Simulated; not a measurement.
Entries from a set of simulations; values are calculated unless marked as measured.

Lattice dynamics of SnSe (model cell, started as zinc blende). Symmetry: F-43m, No. 216, cubic system. The conventional cell has a = 6.659 Å, b = 6.659 Å, c = 6.659 Å, α = 90.00°, β = 90.00°, γ = 90.00°. Sn has 4 Se at 2.88 Å nearest. Nearest to Se lie 4 Sn at 2.88 Å. Farther neighbours and most contacts between anions are not listed. The calculation used DFT PBEsol, scalar-relativistic, plane waves, PAW, with cutoff 420 eV, 12×12×12 k-mesh, 4×4×4 q-mesh, Methfessel-Paxton occupations, smearing width 0.15 eV in one of its runs. The space group after relaxation (within 0.01 Å) is F-43m, the volume per atom is 36.9 Å³ and the electronic character is no gap on this mesh. The highest optical mode at the zone centre (no LO-TO term) is 117 cm⁻¹. The lowest optical zone-centre mode is 117 cm⁻¹ and the lowest mode on the q mesh (acoustic modes at Γ apart) is -57.8 cm⁻¹. The highest frequency on the path or at a solved wavevector is 137 cm⁻¹. For “imaginary modes on the 4×4×4 q mesh” the answer is yes. It took 4 runs, 8.2 min in all on 4 threads of Arm Neoverse V2, shared host (the runs of this entry). Modes are clearly imaginary (beyond 10i cm⁻¹) at 7 of the 8 irreducible wavevectors, most at q = (0, -0.5, -0.5) (57.8i cm⁻¹), so this structure is not a minimum of the energy. The optical modes at Γ form one degenerate level at 117 cm⁻¹. The structure was built from a prototype and need not be the compound's stable phase. The program's warnings: eigensolver not converged, phonon interpolation lacks quadrupole term and vibrations at or below zero. Where the functional closes the gap at Γ, the partly filled states at that one point of a Γ-centred mesh soften the zone-centre modes by up to a few per cent. With no gap, or one that is small against the smearing, the frequencies hang on the k mesh and the smearing, most of all near Kohn anomalies. A semilocal functional can close a gap that the real compound would have, so the metallic treatment may be an artefact of the level. Spin-orbit coupling is left out, which can matter for the heavy elements here. A phonon run warned that its eigensolver left some bands unconverged in a pass. The starting cell was built on a prototype and not taken from a measurement, so the phase need not exist. These are harmonic frequencies at zero temperature: anharmonic shifts, linewidths and thermal expansion are left out.

[Hosts, paths, dates, database ids (printed as entryN), source tags and the programs' standing remarks are cut or masked in the printed files.]
